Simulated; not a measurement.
# TaO2 monolayer (1T): a soft mode frozen in

Which phase does TaO2 monolayer (1T) fall into along its unstable mode, and how much energy does it gain?

Main program and level: unnamed code; DFT PBE, scalar-relativistic, plane waves, PAW.

### Step 1. Set-up

The cell holds 3 atoms: 1 Ta and 2 O. Its edges and angles: a = 3.043 Å, b = 3.043 Å, c = 28.308 Å, α = 90.0°, β = 90.0°, γ = 120.0°. Vacuum lies along c.

### Step 2. The dispersion

The cell comes from relaxations at this level that are not shown. Stability and thermal properties need the whole zone. Linear response on a 6×6×1 q mesh gives force constants as far as a supercell of that size would.

File input.yaml:

```yaml
crystal:
  lattice:
    - [3.0429277057, 0.0, 0.0]
    - [-1.5214638529, 2.635252695, 0.0]
    - [0.0, 0.0, 28.308]
  atoms:
    - { symbol: Ta, position: [0.0, 0.0, 0.3532570298] }
    - { symbol: O, position: [0.3333333333, 0.6666666667, 0.392836811] }
    - { symbol: O, position: [0.6666666667, 0.3333333333, 0.3136772486] }
  periodic: [true, true, false]
kpoints:
  mp_grid: { grid: [18, 18, 1] }
hamiltonian:
  xc: pbe
scf:
  occupations: { method: methfessel_paxton, width: 0.15 }
output:
  eigenvalues: true
phonons:
  method: dfpt
  qmesh: [6, 6, 1]
  temperatures: { t_max: 1000, t_step: 50 }
  qpath:
    path:
      - [0.0, 0.0, 0.0]
      - [0.5, 0.0, 0.0]
      - [0.33333333, 0.33333333, 0.0]
      - [0.0, 0.0, 0.0]
    npoints: 10
```

Launch:

```bash
$ dft run input.yaml --threads 8 --pin off --max-ram 14336MiB --backend cpu --events-out ev --progress --plain --runs-dir out
```

Numbers of over 12 decimals in the logs are rounded to 6 here.

The program printed:

```text
Warning: crystal.symmetry: narrowed to the stabiliser of the run's FFT grids — unitary ops 12 → 6. A phonons.method: dfpt run fills in the rows of the dynamical matrix that it does not solve by its symmetry operations, which is exact only for operations that map its FFT grids onto themselves: filled in by any other, the frequencies could depend on the order in which like atoms are typed, or, by more than the grids' own error, on where the crystal sits among the grids' points. Excluded: 6 operations. The run can therefore solve more perturbations, solve them on more k-points, or both, and cost more. [rest of the remark cut]
Engine: dft, aarch64-unknown-linux-gnu
Pseudopotentials: kind: paw
Pseudopotential: Ta, paw, valence charge 13, recommended cutoff 420 eV (normal), Ta.paw
Pseudopotential: O, paw, valence charge 6, recommended cutoff 420 eV (normal), O.paw
Functional definition: PBE
  parameter kappa = 0.804
  parameter beta = 0.066725
  exchange = pbe_x(kappa = kappa, mu = beta*pi^2/3)
  correlation = pbe_c(beta = beta)
Crystal: 3 atoms, lattice volume = 226.999 Å³
Basis set: ecut = 420 eV, 4403 PW (Γ), exchange–correlation on 48×48×384 points (8 copies of the dense FFT grid, shifted against one another)
Bands: 17, of which v1, the nominal top of the filled ones, is band 13 counted from 1 (12 counted from 0)
Symmetry: 12 space group operations
k-points: 37 of 324 (irreducible under 6 space group operations, time reversal used)
Non-local potential: Ta, projectors of the file, l = 0: 3, l = 1: 2, l = 2: 2, l = 3: 1
Non-local potential: O, projectors of the file, l = 0: 2, l = 1: 2, l = 2: 1
PAW form: soft (Blöchl's): semilocal exchange-correlation on the pseudo side does not see the compensation charge
PAW one-centre angular grid: Ta, 590 points (default); XC on 64 Gauss nodes
PAW one-centre angular grid: O, 110 points (default); XC on 64 Gauss nodes
Initial density: superposition of atomic densities (neutral atoms: chi_scale 0, normalization atom), corrected by the library's trained network
Initial wavefunctions: pseudopotential atomic-orbital guess
Functional: x = pbe(κ = 0.804, μ = 0.219515), c = pbe(β = 0.066725)
SCF iter   1: F=—  HF=-11069.082388 eV  |F-HF|=—  |Δ(HF+E_count)|=         —  Δρ=2.91e-3  dr2=1.33e-2  ethr=1.77e-3  ⟨swp⟩=11.6  Hψ=5380  notcnv=0
preconditioner: auto → LDOS  [metal: Δε(μ)=0.052 eV  Ē_g=11.991 eV  σ=0.150 eV  W_gap=0.28  n_scr=16 (ndim 8)  ℏωp=10.2 eV  f_vac=0.815  D(μ)=2.52/eV (n_scr^D=12)  β→1.0]
SCF iter   2: F=—  HF=-11069.083607 eV  |F-HF|=—  |Δ(HF+E_count)|=   1.22e-3  S|Δr|=    0.00e0  Δρ=1.24e-3  dr2=2.06e-3  ethr=5.34e-5  ⟨swp⟩=3.4  Hψ=1752  notcnv=0
SCF iter   3: F=—  HF=-11069.083251 eV  |F-HF|=—  |Δ(HF+E_count)|=   3.56e-4  S|Δr|=    0.00e0  Δρ=3.49e-4  dr2=2.71e-4  ethr=8.24e-6  ⟨swp⟩=3.2  Hψ=1253  notcnv=0
SCF iter   4: F=—  HF=-11069.083277 eV  |F-HF|=—  |Δ(HF+E_count)|=   2.65e-5  S|Δr|=    0.00e0  Δρ=1.02e-4  dr2=2.82e-5  ethr=1.08e-6  ⟨swp⟩=3.2  Hψ=1248  notcnv=0
SCF iter   5: F=—  HF=-11069.083281 eV  |F-HF|=—  |Δ(HF+E_count)|=   3.82e-6  S|Δr|=    0.00e0  Δρ=2.32e-5  dr2=1.15e-6  ethr=1.13e-7  ⟨swp⟩=3.3  Hψ=1255  notcnv=0
SCF iter   6: F=—  HF=-11069.083375 eV  |F-HF|=—  |Δ(HF+E_count)|=   9.41e-5  S|Δr|=    0.00e0  Δρ=3.88e-6  dr2=3.64e-8  ethr=4.58e-9  ⟨swp⟩=3.6  Hψ=1438  notcnv=0
SCF iter   7: F=—  HF=-11069.083375 eV  |F-HF|=—  |Δ(HF+E_count)|=   1.99e-7  S|Δr|=    0.00e0  Δρ=5.11e-7  dr2=4.42e-10  ethr=1.45e-10  ⟨swp⟩=3.7  Hψ=1459  notcnv=0
SCF iter   8: F=—  HF=-11069.083375 eV  |F-HF|=—  |Δ(HF+E_count)|=   1.72e-8  S|Δr|=    0.00e0  Δρ=9.33e-8  dr2=1.38e-11  ethr=1.77e-12  ⟨swp⟩=3.9  Hψ=1602  notcnv=0
SCF iter   9: F=-11069.083375 eV  HF=-11069.083375 eV  |F-HF|=2.36e-11  |Δ(HF+E_count)|=  5.15e-10  S|Δr|=    0.00e0  Δρ=1.77e-8  dr2=8.34e-13  ethr=1.00e-12  ⟨swp⟩=15.8  Hψ=5301  notcnv=0
SCF 1 converged in 9 iterations: F = -11069.083375 eV  dr2 = 8.34e-13
  greatest PAW one-centre occupation: 0.999 electrons in one spin orbital (limit 2), on the Ta atom at site 0 (counted from 0), in its partial waves of l = 0
phonons: the bands overlap, so this run is a metal and interpolates without the dipole-dipole term. If the crystal is really an insulator or semiconductor, its LO-TO splitting is missing
NSCF: frozen V_eff on 37 k-points
WARN: eigensolver did not converge (k=0): 1 band(s) unlocked after 2 eigensolves, warm-restarted (20 sweeps on the last) at ethr=1.13e-12 eV (storage-precision floor; scheduled 1.00e-12 eV) (lowest unlocked band 16, counted from 0; max residual 1.64e-3 eV among the unlocked bands, 1.64e-3 eV over every band; other slots of this pass that fall short are told together in one closing line; warning suppressed until the next SCF loop or pass starts)
WARN: eigensolver did not converge in 4 slots of this pass, the one above among them; of largest residual over every band (k=0): 1 band(s) unlocked (lowest unlocked band 16, counted from 0; max residual 1.64e-3 eV among the unlocked bands, 1.64e-3 eV over every band); of lowest unlocked band (k=0): band 16
NSCF: frozen V_eff on 91 k-points
DFPT response loops at q = (0, 0, 0) (fractional): preconditioner auto → none (partly filled bands, converged f_vac=0.814); β = 0.50; Broyden in place of MSR1
NSCF: frozen V_eff on 342 k-points
DFPT response loops at q = (0, 0.166667, 0) (fractional): mixed as the last ones told, above
NSCF: frozen V_eff on 342 k-points
DFPT response loops at q = (0, 0.333333, 0) (fractional): mixed as the last ones told, above
NSCF: frozen V_eff on 182 k-points
DFPT response loops at q = (0, -0.5, 0) (fractional): mixed as the last ones told, above
NSCF: frozen V_eff on 648 k-points
DFPT response loops at q = (0.166667, 0.166667, 0) (fractional): mixed as the last ones told, above
NSCF: frozen V_eff on 648 k-points
DFPT response loops at q = (0.166667, 0.333333, 0) (fractional): mixed as the last ones told, above
NSCF: frozen V_eff on 342 k-points
DFPT response loops at q = (0.333333, 0.333333, 0) (fractional): mixed as the last ones told, above
SCF converged after 9 iterations
Stability not checked: this state was not tested for a lower state beside it, because cold or Methfessel-Paxton smearing, or corrected tetrahedra, fill the levels in a way that the test cannot read (fill_not_monotonic; see scf.lower_state_search)
Free energy (F): -11069.083375 eV
Harris-Foulkes:  -11069.083375 eV  (|F-HF|=2.36e-11)
Internal energy: -11069.080782 eV  (E = F + TS)
E sigma→0 (E₀):  -11069.082727 eV
Entropy (-TS):   -0.002593 eV (-0.864 meV/atom)
Fermi energy:    -5.067218 eV
--- Per-component energies (eV) ---
  E_band       = -638.561356
  E_kinetic    = 714.748392
  E_local      = -43806.004761  (includes V_loc(G=0)·N_el)
  E_nonlocal   = 109.718890
  E_hartree    = 21459.113012
  E_xc         = -365.368561
  E_vxc        = -391.412614  (∫ρ·V_xc dr)
  E_paw        = -8712.350311  (= ΣΔE_a)
  E_vpaw       = -183.842309  (= ΣTr[D̂ρ^β])
  E_aug_tail   = 0.005102  (compensation charges beyond the density's cutoff)
  E_ewald      = 19531.057455
  E_smearing   = -0.002593  (= −TS)
  E_closure    = 0.000000  (closes the sum)
  Σ components = -11069.083375   (vs F -11069.083375, Δ=0.00e0)
--- Band table (eV; the first three rows and the last of 37) ---
  k-point 0: bands = [... 9 lower, -9.6291, -9.1417, -9.1417, -4.9293, -4.9293, -3.4390, -2.3279, -0.4677]
  k-point 1: bands = [... 9 lower, -9.5638, -9.3147, -9.2039, -4.9448, -4.8388, -3.4278, -2.1924, -0.5541]
  k-point 2: bands = [... 9 lower, -9.7939, -9.3772, -9.3641, -5.0048, -4.5921, -3.4012, -1.8225, -0.7561]
  k-point 36: bands = [... 9 lower, -10.4890, -10.4890, -9.8678, -4.1450, -3.6116, -3.6116, 0.6087, 0.6087]
--- Phonons (Γ-DFPT): 6 representative perturbations + reference (Σ response iterations 31) ---
  ASR residual: 5.274e-5 → 0.000e0 eV/Å²; symmetrization residual: 7.160e-6 eV/Å²
  The last average, over the group as it would stand without the narrowing to the FFT grids, took up to 9.899e-7 eV/Å² of the zone centre's force constants
  ASR residual per site (eV/Å²): 5.27e-5 6.34e-6 6.68e-6
  Γ frequencies (cm⁻¹): 0.00 0.00 0.00 313.19 313.19 316.36 316.36 568.31 593.73
--- Phonons (arbitrary-q DFPT): 7 irreducible q on the 6×6×1 mesh ---
  q = [0.0000, 0.0000, 0.0000] (star 1, of the zone-centre solve; hermiticity 4.06e-7, symmetrization 3.87e-11, taken by the last average 2.81e-8): 0.00 0.00 0.00 313.19 313.19 316.36 316.36 568.31 593.73
  q = [0.0000, 0.1667, 0.0000] (star 6, 9 solved perturbations on 171 of 324 k-point pairs; hermiticity 4.79e-7, symmetrization 1.46e-10, taken by the last average 4.08e-8): -171.76 -67.61 22.08 213.49 255.84 284.95 315.93 524.65 553.70
  q = [0.0000, 0.3333, 0.0000] (star 6, 9 solved perturbations on 171 of 324 k-point pairs; hermiticity 6.76e-7, symmetrization 1.88e-10, taken by the last average 4.88e-8): -318.70 -69.52 49.17 298.88 305.54 329.45 339.99 476.95 535.52
  q = [0.0000, -0.5000, 0.0000] (star 3, 9 solved perturbations on 91 of 324 k-point pairs; hermiticity 3.95e-7, symmetrization 1.60e-10, taken by the last average 1.47e-8): -189.61 88.85 103.43 321.56 354.95 383.55 394.81 470.89 530.26
  q = [0.1667, 0.1667, 0.0000] (star 6, 6 solved perturbations in 1485 linear systems a pass and spin channel, the states on 324 of 324 k-point pairs; hermiticity 8.16e-7, symmetrization 1.87e-10, taken by the last average 1.75e-7): -279.94 -71.94 58.39 215.35 296.33 321.76 328.83 498.24 536.44
  q = [0.1667, 0.3333, 0.0000] (star 12, 9 solved perturbations on 324 of 324 k-point pairs: no pair is spared here; hermiticity 4.51e-7, symmetrization 0.00e0, taken by the last average 1.20e-7): -161.60 -81.68 82.16 269.13 319.65 371.42 412.26 476.56 523.64
  q = [0.3333, 0.3333, 0.0000] (star 2, 6 solved perturbations in 705 linear systems a pass and spin channel, the states on 171 of 324 k-point pairs; hermiticity 7.26e-7, symmetrization 1.65e-8, taken by the last average 2.82e-8): -15.96 -15.96 91.30 303.87 350.20 407.71 407.71 498.44 498.44
  sum rule: each row above includes the acoustic sum rule's correction from the zone centre's row sums; it moved no ω² by more than (0.34 cm⁻¹)²
  mesh force constants: q→R imaginary residual 6.34e-18; ASR residual 5.274e-5 → 0.000e0 eV/Å²; symmetrization residual 5.329e-15 eV/Å²
  interpolated dispersion: 31 rows × 9 modes
  density of states and harmonic sums: on the 24×24×1 q-mesh, interpolated from the force constants of a 6×6×1 supercell (no non-analytic term)
  largest difference from the sums on the solved wave vectors: F 4.74e-2 eV, S 6.26e-5 and C_V 1.53e-5 eV/K
  zero-point energy: 0.147618 eV/cell   skipped modes (ω ≤ 0): 107, of them read as no rigid motion or as one in doubt: 104 (1.762e0 modes/cell left out, lowest -318.70 cm⁻¹)   left out of the sums: 1.96e-1 of the cell's modes: C_V's classical limit lies that fraction below 3 k_B per atom; for a crystal, a wire or a layer, F and S can be off by more, and a phonons.interpolated_qmesh denser along its periods is the remedy for the sampling
```

Run time: 8.3 min. Hardware: 8 threads of Arm Neoverse V2, shared host; peak memory 2.7 GiB; 65 min of CPU time.

Reading the cycles: dr2 is the Hartree energy of the density residual (eV), the measure of convergence; HF is the Harris–Foulkes estimate of the energy, which meets the free energy F at convergence.

This step gave:

```
gap on the k-mesh                                       : 0 eV
sum-rule residual before enforcement                    : 5.27e-5 eV/Å²
lowest frequency on the path                            : -320.7 cm⁻¹
point group                                             : -3m
highest frequency on the path or at a solved wavevector : 593.7 cm⁻¹
area per atom                                           : 2.673 Å²
highest optical mode at the zone centre (no LO-TO term) : 593.7 cm⁻¹
lowest optical zone-centre mode                         : 313.2 cm⁻¹
lowest mode on the q mesh (acoustic modes at Γ apart)   : -318.7 cm⁻¹
```

Frequencies (cm⁻¹) solved at each irreducible wavevector; negative means imaginary. Frequencies by wavevector, by row:

```csv
q in reciprocal lattice units,star,mode 1,mode 2,mode 3,mode 4,mode 5,mode 6,mode 7,mode 8,mode 9
0 0 0,1,0,0,0,313.2,313.2,316.4,316.4,568.3,593.7
0 0.1667 0,6,-171.8,-67.6,22.1,213.5,255.8,284.9,315.9,524.6,553.7
0 0.3333 0,6,-318.7,-69.5,49.2,298.9,305.5,329.4,340,476.9,535.5
0 -0.5 0,3,-189.6,88.8,103.4,321.6,354.9,383.6,394.8,470.9,530.3
0.1667 0.1667 0,6,-279.9,-71.9,58.4,215.3,296.3,321.8,328.8,498.2,536.4
0.1667 0.3333 0,12,-161.6,-81.7,82.2,269.1,319.6,371.4,412.3,476.6,523.6
0.3333 0.3333 0,2,-16,-16,91.3,303.9,350.2,407.7,407.7,498.4,498.4
```

Interpolated from a 6×6×1 q mesh. Phonon branches along the path, in cm⁻¹:

| point | branch 1 | branch 2 | branch 3 | branch 4 | branch 5 | branch 6 | branch 7 | branch 8 | branch 9 |
| --- | --- | --- | --- | --- | --- | --- | --- | --- | --- |
| Γ | 0 | 0 | 0 | 313 | 313 | 316 | 316 | 568 | 594 |
| halfway | -294 | -106 | 32 | 263 | 270 | 288 | 322 | 493 | 542 |
| M | -190 | 89 | 103 | 322 | 355 | 384 | 395 | 471 | 530 |
| halfway | -102 | -69 | 86 | 298 | 312 | 390 | 422 | 476 | 522 |
| K | -16 | -16 | 91 | 304 | 350 | 408 | 408 | 498 | 498 |
| halfway | -280 | -72 | 58 | 215 | 296 | 322 | 329 | 498 | 536 |
| Γ | 0 | 0 | 0 | 313 | 313 | 316 | 316 | 568 | 594 |

The phonon branches as a text plot (rows in cm⁻¹):

```
    575 |*******                                           ******
    537 |     ***********************          **************
    498 |       ******               ********************
    460 |             ***************
    422 |                       ******************
    384 |               *****************  **     **
    346 |           ***********       ****************
    308 |********************************************************
    270 |   **********                                **********
    232 |   **  **                             ***  **   ****
    194 |     **                                  **
    156 |
    117 |                   ***
     79 |               ****************************
     41 | ****  ********        **   ****           *******  ***
      3 |*******                    *                      ******
    -35 |   **        **                 ****            ****
    -73 |     ****                **    *  **************  **
   -111 |         ****            ******
   -149 |     **               ***           **
   -187 |                   ***                ***       **
   -225 |       **        **
   -264 |               **                        *******
   -302 |         ******
         Γ                   M           K                      Γ
```

Symmetry leaves 7 wavevectors to solve. The lowest mode among them, the acoustic zeros apart, lies at q = (0, 0.333, 0) and is imaginary, 318.7i cm⁻¹, so the energy falls along it.

### Step 3. The mode frozen in, largest atomic shift 0 Å

The mode followed lies at q = (0, -0.5, 0) with frequency 189.6i cm⁻¹, one of the unstable modes though not the softest. At small amplitude the distorted cell has space group no. 11 by a symmetry search on the positions. The undistorted cell that holds it gives the zero of energy on the same k mesh.

System of this step: TaO2 monolayer (1T). The cell holds 6 atoms: 2 Ta and 4 O. Its edges and angles: a = 3.043 Å, b = 5.271 Å, c = 28.308 Å, α = 90.0°, β = 90.0°, γ = 90.0°. It derives from TaO2. Vacuum lies along c.

File input.yaml:

```yaml
crystal:
  lattice:
    - [3.0429277057, 0.0, 0.0]
    - [-1.0e-10, 5.2705053901, 0.0]
    - [0.0, 0.0, 28.308]
  atoms:
    - { symbol: Ta, position: [0.5, 0.5, 0.3532570298] }
    - { symbol: Ta, position: [0.0, 0.0, 0.3532570298] }
    - { symbol: O, position: [0.0, 0.3333333333, 0.392836811] }
    - { symbol: O, position: [0.5, 0.8333333333, 0.392836811] }
    - { symbol: O, position: [0.5, 0.1666666667, 0.3136772486] }
    - { symbol: O, position: [1.0, 0.6666666667, 0.3136772486] }
  periodic: [true, true, false]
kpoints:
  mp_grid: { grid: [12, 8, 1] }
hamiltonian:
  xc: pbe
scf:
  occupations: { method: methfessel_paxton, width: 0.15 }
output:
  forces: true
  stress: true
  eigenvalues: true
```

The program printed:

```text
[...]
Crystal: 6 atoms, lattice volume = 453.997 Å³
Basis set: ecut = 420 eV, 8857 PW (Γ), exchange–correlation on 48×72×384 points (8 copies of the dense FFT grid, shifted against one another)
Bands: 31, of which v1, the nominal top of the filled ones, is band 25 counted from 1 (24 counted from 0)
Symmetry: 8 space group operations
[...]
k-points: 35 of 96
[...]
k-point 0: bands = [... 21 lower, -9.5818, -9.1408, -9.1402, -5.7654, -4.9278, -4.9265, -3.4376, -2.6206, ... 2 higher]
  k-point 1: bands = [... 21 lower, -9.5490, -9.3549, -9.2186, -5.7276, -4.9481, -4.8127, -3.4237, -2.6948, ... 2 higher]
  k-point 2: bands = [... 21 lower, -9.4614, -9.4116, -9.3300, -5.6260, -5.0265, -4.5093, -3.3910, -2.8719, ... 2 higher]
  k-point 34: bands = [... 21 lower, -9.7061, -9.5814, -9.5814, -5.7645, -5.7645, -2.6208, -2.6208, -2.3557, ... 2 higher]
[key lines of the parts left out:]
SCF converged after 7 iterations
Free energy (F): -22138.163680 eV
Fermi energy:    -5.065261 eV
P = ½ c Tr σ = 0.0265 N/m
```

It took 3.8 s on 8 threads; peak memory 1.3 GiB; 29 s of CPU time.

This step gave:

* energy from the undistorted cell: 0 meV/atom

### Step 4. The mode frozen in, largest atomic shift 0.08 Å

The atoms are moved along the unstable eigenvector, the largest shift by 0.08 Å, with the cell fixed.

input.yaml, the sections that differ from step 3:

```yaml
crystal:
  lattice:
    - [3.0429277057, 0.0, 0.0]
    - [-1.0e-10, 5.2705053901, 0.0]
    - [0.0, 0.0, 28.308]
  atoms:
    - { symbol: Ta, position: [0.5, 0.5094157251, 0.3538183726] }
    - { symbol: Ta, position: [0.0, -0.0094157251, 0.352695687] }
    - { symbol: O, position: [0.0, 0.3220952095, 0.3909371758] }
    - { symbol: O, position: [0.5, 0.8445714572, 0.3947364462] }
    - { symbol: O, position: [0.5, 0.1779047905, 0.3155768838] }
    - { symbol: O, position: [1.0, 0.6554285428, 0.3117776134] }
  periodic: [true, true, false]
# kpoints, hamiltonian, scf, output: as in step 3
```

The program printed:

```text
[...]
Crystal: 6 atoms, lattice volume = 453.997 Å³
Basis set: ecut = 420 eV, 8857 PW (Γ), exchange–correlation on 48×72×384 points (8 copies of the dense FFT grid, shifted against one another)
Bands: 31, of which v1, the nominal top of the filled ones, is band 25 counted from 1 (24 counted from 0)
Symmetry: 4 space group operations
[...]
k-points: 35 of 96
[...]
k-point 0: bands = [... 21 lower, -9.5393, -9.1045, -9.0732, -5.7929, -4.8781, -4.8527, -3.5153, -2.6807, ... 2 higher]
  k-point 1: bands = [... 21 lower, -9.4372, -9.2902, -9.1301, -5.7672, -4.8884, -4.7656, -3.5488, -2.7250, ... 2 higher]
  k-point 2: bands = [... 21 lower, -9.4234, -9.2672, -9.2212, -5.6978, -4.9372, -4.5440, -3.6424, -2.7699, ... 2 higher]
  k-point 34: bands = [... 21 lower, -9.6816, -9.5135, -9.5135, -5.7828, -5.7828, -2.6186, -2.6186, -2.3046, ... 2 higher]
[key lines of the parts left out:]
SCF converged after 7 iterations
Free energy (F): -22138.208813 eV
Fermi energy:    -5.289927 eV
P = ½ c Tr σ = -0.0608 N/m
```

Elapsed: 4 s, on 8 threads; peak memory 1.3 GiB.

Numbers from this step:

```
energy from the undistorted cell : -7.791 meV/atom
```

The energy, extrapolated to zero smearing, is -7.79 meV/atom against the undistorted cell.

### Step 5. Energy along the mode, all amplitudes (two of the runs are shown above)

An imaginary frequency means negative curvature, so the energy should fall and then rise again as anharmonic terms take over.

Numbers from this step:

```
depth at the lowest point sampled  : 7.791 meV/atom
largest atomic shift at that point : 0.08 Å
```

Table of energy from the parent by largest atomic shift:

```csv
largest atomic shift (Å),energy from the parent (meV/atom)
0.0000,0
0.0400,-4.17
0.0800,-7.79
0.1400,2.15
0.2200,67.7
```

Displacement at unit largest shift by atom:

```csv
atom,x (Å),y (Å),z (Å),size
Ta1,0.000,0.620,0.199,0.651
Ta2,0.000,-0.620,-0.199,0.651
O3,0.000,-0.740,-0.672,1.000
O4,0.000,0.740,0.672,1.000
O5,0.000,0.740,0.672,1.000
O6,0.000,-0.740,-0.672,1.000
```

The lowest of the steps tried is at 0.08 Å, 7.79 meV/atom below the parent; the bottom of the well need not coincide with a step.

(Continued in part 2 of 3.)

[Logs are printed without paths, hosts, clocks, repeated set-up lines and the standing remarks that a program may print on its own settings, such as how far it seeks lower states.]

[Hosts, paths, dates, database ids (printed as entryN), source tags and the programs' standing remarks are cut or masked in the printed files.]
